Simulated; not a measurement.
# SnSeS (1T monolayer): band gap by G0W0 on PBEsol

How far does one-shot GW move the PBEsol gap of SnSeS (1T monolayer)?

Program: an electronic-structure code. Level of theory: PBEsol, then G0W0 on it, plane waves, PAW. Results are calculated unless marked as measured.

## (1) Starting point

The cell holds 3 atoms: 1 Sn, 1 S and 1 Se. Its edges and angles: a = 3.697 Å, b = 3.697 Å, c = 29.300 Å, α = 90.0°, β = 90.0°, γ = 120.0°. Vacuum lies along c.

The structure was relaxed with PBEsol-D3(BJ). The runs that relaxed it are not among those shown. The Coulomb interaction is cut off across the vacuum.

## (2) Bands along the symmetry lines

Levels along a band path, at the cheap level, show where the edges lie and whether the meshes to come will hold them.

This step: DFT, PBEsol, plane waves, PAW; PAW set soft_1.

input.yaml

```yaml
crystal:
  lattice:
    - [3.6969607494, 0.0, 0.0]
    - [-1.8484803747, 3.2016619258, 0.0]
    - [0.0, 0.0, 29.3]
  atoms:
    - { symbol: Sn, position: [0.0, 0.0, 0.5026077212] }
    - { symbol: S, position: [0.3333333333, 0.6666666667, 0.5523909744] }
    - { symbol: Se, position: [0.6666666667, 0.3333333333, 0.4476090256] }
  periodic: [true, true, false]
kpoints:
  mp_grid: { grid: [6, 6, 1] }
  band_path:
    path:
      - [0, 0, 0]
      - [0.5, 0, 0]
      - [0.3333333333333, 0.3333333333333, 0]
      - [0, 0, 0]
    npoints: 10
hamiltonian:
  xc: pbesol
  pseudopotentials: { kind: paw, paw: { folder: soft_1 }, xc_functional: pbe }
scf:
  occupations: { method: fermi_dirac, width: 0.02 }
  n_extra_bands: 5
output:
  eigenvalues: true
  write_density: true
  write_potential: true
  elf: true
  volumetric_format: npy
```

Command:

```console
> dft run input.yaml --threads 8 --pin off --max-ram 17510MiB --backend cpu --events-out ev --progress --plain --runs-dir out
```

Numbers of over 12 decimals in the logs are rounded to 6 here.

The log of the run:

```text
scf.n_extra_bands = 5 over 18 filled bands (N_el = 36.0): the run solves 23 bands
Engine: dft, aarch64-unknown-linux-gnu
Pseudopotentials: kind: paw
Pseudopotential: Sn, paw, valence charge 14, recommended cutoff 420 eV (normal), soft_1/Sn.paw
Pseudopotential: S, paw, valence charge 6, recommended cutoff 420 eV (normal), soft_1/S.paw
Pseudopotential: Se, paw, valence charge 16, recommended cutoff 420 eV (normal), soft_1/Se.paw
Functional definition: PBEsol
  exchange = pbesol_x
  correlation = pbesol_c
Crystal: 3 atoms, lattice volume = 346.807 Å³
Basis set: ecut = 420 eV, 6829 PW (Γ)
Bands: 23, of which v1, the nominal top of the filled ones, is band 18 counted from 1 (17 counted from 0)
Symmetry: 6 space group operations
Space group: P3m1 (ITA 156), of the structure as read, at distance tolerance 7.0e-5 Å
k-points: 7 of 36 (time reversal used)
Non-local potential: Sn, projectors of the file, l = 0: 2, l = 1: 2, l = 2: 2, l = 3: 1
Non-local potential: S, projectors of the file, l = 0: 2, l = 1: 2, l = 2: 1
Non-local potential: Se, projectors of the file, l = 0: 2, l = 1: 2, l = 2: 3, l = 3: 1
PAW form: soft (Blöchl's): semilocal exchange-correlation on the pseudo side does not see the compensation charge
PAW frozen core: Sn, regenerated for the run's functional, and the local potential with it (the file was generated under x = pbe(κ = 0.804, μ = 0.219515), c = pbe(β = 0.066725))
PAW frozen core: S, regenerated for the run's functional, and the local potential with it (the file was generated under x = pbe(κ = 0.804, μ = 0.219515), c = pbe(β = 0.066725))
PAW frozen core: Se, regenerated for the run's functional, and the local potential with it (the file was generated under x = pbe(κ = 0.804, μ = 0.219515), c = pbe(β = 0.066725))
PAW one-centre angular grid: Sn, 590 points (default); XC on 64 Gauss nodes
PAW one-centre angular grid: S, 110 points (default); XC on 64 Gauss nodes
PAW one-centre angular grid: Se, 590 points (default); XC on 64 Gauss nodes
Initial density: superposition of atomic densities (neutral atoms: chi_scale 0, normalization atom)
Initial wavefunctions: pseudopotential atomic-orbital guess
Functional: x = pbesol(κ = 0.804, μ = 0.123457), c = pbesol(β = 0.046)
SCF iter   1: F=—  HF=-12260.394046 eV  |F-HF|=—  |Δ(HF+E_count)|=         —  Δρ=1.57e-2  dr2=1.29e0  ethr=3.10e-3  ⟨swp⟩=17.4  Hψ=1447  notcnv=0
preconditioner: auto → none  [insulator: Δε(μ)=1.172 eV  Ē_g=15.852 eV  σ=0.020 eV  W_gap=1.00  n_scr=16 (ndim 8)  ℏωp=10.2 eV  f_vac=0.762  D(μ)=0.00/eV (n_scr^D=0)  ε∞_Penn≈1.4]
SCF iter   2: F=—  HF=-12260.118383 eV  |F-HF|=—  |Δ(HF+E_count)|=   2.76e-1  Δρ=8.18e-3  dr2=7.13e-1  ethr=3.10e-3  ⟨swp⟩=5.0  Hψ=431  notcnv=0  defer=7
SCF iter   3: F=—  HF=-12260.197619 eV  |F-HF|=—  |Δ(HF+E_count)|=   7.92e-2  Δρ=7.12e-3  dr2=1.74e0  ethr=1.98e-3  ⟨swp⟩=5.3  Hψ=317  notcnv=0  defer=7  recentre
SCF iter   4: F=—  HF=-12260.029787 eV  |F-HF|=—  |Δ(HF+E_count)|=   1.68e-1  Δρ=4.21e-3  dr2=1.88e-1  ethr=1.98e-3  ⟨swp⟩=4.4  Hψ=294  notcnv=0  defer=6
SCF iter   5: F=—  HF=-12260.008779 eV  |F-HF|=—  |Δ(HF+E_count)|=   2.10e-2  Δρ=1.78e-3  dr2=7.60e-3  ethr=5.22e-4  ⟨swp⟩=3.3  Hψ=261  notcnv=0  defer=6
SCF iter   6: F=—  HF=-12260.008030 eV  |F-HF|=—  |Δ(HF+E_count)|=   7.50e-4  Δρ=2.31e-4  dr2=2.30e-4  ethr=2.11e-5  ⟨swp⟩=3.4  Hψ=328  notcnv=0  defer=6
SCF iter   7: F=—  HF=-12260.008022 eV  |F-HF|=—  |Δ(HF+E_count)|=   7.90e-6  Δρ=8.21e-5  dr2=1.06e-5  ethr=6.39e-7  ⟨swp⟩=3.0  Hψ=288  notcnv=0  defer=6
SCF iter   8: F=—  HF=-12260.008007 eV  |F-HF|=—  |Δ(HF+E_count)|=   1.50e-5  Δρ=1.99e-5  dr2=2.43e-6  ethr=2.94e-8  ⟨swp⟩=3.3  Hψ=347  notcnv=0  defer=6
SCF iter   9: F=-12260.008006 eV  HF=-12260.008006 eV  |F-HF|=5.17e-9  |Δ(HF+E_count)|=   4.58e-7  Δρ=4.95e-6  dr2=5.33e-8  ethr=2.78e-10  ⟨swp⟩=13.4  Hψ=941  notcnv=0
SCF 1 converged in 9 iterations: F = -12260.008006 eV  dr2 = 5.33e-8
  greatest PAW one-centre occupation: 1.000 electrons in one spin orbital (limit 2), on the Se atom at site 2 (counted from 0), in its partial waves of l = 2
NSCF: frozen V_eff on 31 k-points
WARN: The output density's exchange-correlation potential varies sharply where the density is thin. Do not read a vacuum level from v_tot or v_xc, or from such a field of the output density. On a cell that repeats whose density bears no net charge and no dipole along the vacuum's axis use v_es (v_loc + v_h of the components); under efield.dipole_correction with no amplitude use v_es + v_field, which holds any externa [...]
SCF converged after 9 iterations
Free energy (F): -12260.008006 eV
Harris-Foulkes:  -12260.008006 eV  (|F-HF|=5.17e-9)
Internal energy: -12260.008006 eV  (E = F + TS)
E sigma→0 (E₀):  -12260.008006 eV
Fermi energy:    -5.645603 eV
--- Per-component energies (eV) ---
  E_band       = -980.390283
  E_kinetic    = 385.380309
  E_local      = -62340.012837  (includes V_loc(G=0)·N_el)
  E_nonlocal   = -170.927191
  E_hartree    = 30961.707637
  E_xc         = -296.535638
  E_vxc        = -252.460637  (∫ρ·V_xc dr)
  E_paw        = -6976.797226  (= ΣΔE_a)
  E_vpaw       = -525.779657  (= ΣTr[D̂ρ^β])
  E_aug_tail   = -0.000085  (compensation charges beyond the density's cutoff)
  E_ewald      = 26175.821784
  E_core_change = 1.355241  (= ΣΔE_core)
  E_smearing   = -0.000000  (= −TS)
  E_closure    = -0.000000  (closes the sum)
  Σ components = -12260.008006   (vs F -12260.008006, Δ=0.00e0)
--- Band table (eV; the first three rows and the last of 7) ---
  k-point 0: bands = [... 14 lower, -7.0471, -7.0471, -6.0781, -6.0781, -4.2634, -2.8130, -1.2580, -1.2580, ... 1 higher]
  k-point 1: bands = [... 14 lower, -7.5830, -7.4886, -7.2647, -6.1714, -3.6610, -2.0459, -0.9646 (-0.9646°), -0.6677, ... 1 higher]
  k-point 2: bands = [... 14 lower, -8.6083, -8.3516, -7.0431, -6.4390, -4.6533, -1.8075, -0.6120, -0.1124, ... 1 higher]
  k-point 6: bands = [... 14 lower, -9.9828, -9.7087, -7.2467, -7.0839, -4.0979, -0.7551, -0.6508, 0.7298, ... 1 higher]
  ° read free of the cell's end (the report's vacuum.weakly_bound_levels)
```

Run time: 3.1 s. Hardware: 8 threads of Arm Neoverse V1, shared host; peak memory 0.72 GiB; 22 s of CPU time.

The column dr2 measures how far the density is from self-consistency, as an energy; F and HF (Harris–Foulkes) agree once it is small.

This step gave:

```
filled bands                    : 18
gap                             : 0.8725 eV
valence top at                  : Γ
conduction bottom at            : M
least direct gap                : 1.368 eV
cell height                     : 29.30 Å
thickness between outer atoms   : 3.070 Å
ionisation potential (top face) : 6.234 eV
electron affinity (top face)    : 5.361 eV
```

The gap is indirect, with the least direct gap 0.50 eV higher.

The electronic bands at the labelled points (eV, zero at the top of the highest nominally filled band):

| point | band 15 | band 16 | band 17 | band 18 | band 19 | band 20 | band 21 | band 22 |
| --- | --- | --- | --- | --- | --- | --- | --- | --- |
| Γ | -0.97 | -0.97 | 0.00 | 0.00 | 1.81 | 3.27 | 4.82 | 4.82 |
| halfway | -2.13 | -1.92 | -1.08 | -0.22 | 2.00 | 4.24 | 5.58 | 5.79 |
| M | -2.58 | -2.56 | -0.94 | -0.50 | 0.87 | 4.12 | 5.44 | 5.63 |
| halfway | -3.47 | -2.81 | -1.12 | -0.90 | 1.69 | 5.16 | 5.43 | 5.85 |
| K | -3.90 | -3.63 | -1.17 | -1.01 | 1.98 | 5.32 | 5.43 | 6.81 |
| halfway | -3.13 | -1.73 | -1.17 | -0.67 | 2.36 | 4.91 | 5.19 | 5.80 |
| Γ | -0.97 | -0.97 | 0.00 | 0.00 | 1.81 | 3.27 | 4.82 | 4.82 |

Valence density in the ca plane at fractional y = 0.000, with atoms of Sn within 0.2 Å of it. It is the smooth field of the valence electrons, not physical close to the nuclei.

Ten steps, logarithmic in the rise over the least value, from '0' (0 e/Å³) to '9' (11 e/Å³), each cell a mean:
```
00000000000000000000124799742100000000000000
00000000000000000001123577532100000000000000
00000000000000000011222333322210000000000000
00000000000000000112222222222221000000000000
00000000000000000122332211223321000000000000
00000000000000000122332211223221000000000000
00000000000000000012222222222211000000000000
00000000000000000011223455422110000000000000
00000000000000000001123688632100000000000000
00000000000000000000124899842100000000000000
```
Columns run along c (16.0 Å, from fractional 0.20 to 0.75 of the cell), rows up along a (3.7 Å). Atoms in or near the plane, at fractional coordinates: Sn at (0.50, 0.00).

Electrostatic potential energy in the ca plane at fractional y = 0.000, with atoms of Sn within 0.2 Å of it. With pseudopotentials it is smooth inside the atoms' cores, unlike the true potential.

Ten even steps from '0' (-26 eV) to '9' (0 eV), each cell a mean:
```
99999999999999999999861177016899999999999999
99999999999999999999873000047899999999999999
99999999999999999998876422478899999999999999
99999999999999999987777777777789999999999999
99999999999999999987667888877789999999999999
99999999999999999987677888877789999999999999
99999999999999999988777655678889999999999999
99999999999999999998875100267899999999999999
99999999999999999999872033027899999999999999
99999999999999999999860299216899999999999999
```
Columns run along c (16.0 Å, from fractional 0.20 to 0.75 of the cell; values clipped at the 3rd and 97th percentile), rows up along a (3.7 Å). Atoms in or near the plane, at fractional coordinates: Sn at (0.50, 0.00).

[end of part 1 of 2]

[Paths, hosts, dates, memory and timing lines, banners, echoed tables and standing remarks are left out of the program output.]

[Logs are printed without paths, hosts, clocks, repeated set-up lines and the standing remarks that a program may print on its own settings, such as how far it seeks lower states.]

[Runs of the session that timed out or met a known fault of the program may be left out.]

[Cells called generated may have been cut or substituted from an entry of the Crystallography Open Database or the Materials Project.]

[Hosts, paths, dates, database ids (printed as entryN), source tags and the programs' standing remarks are cut or masked in the printed files.]
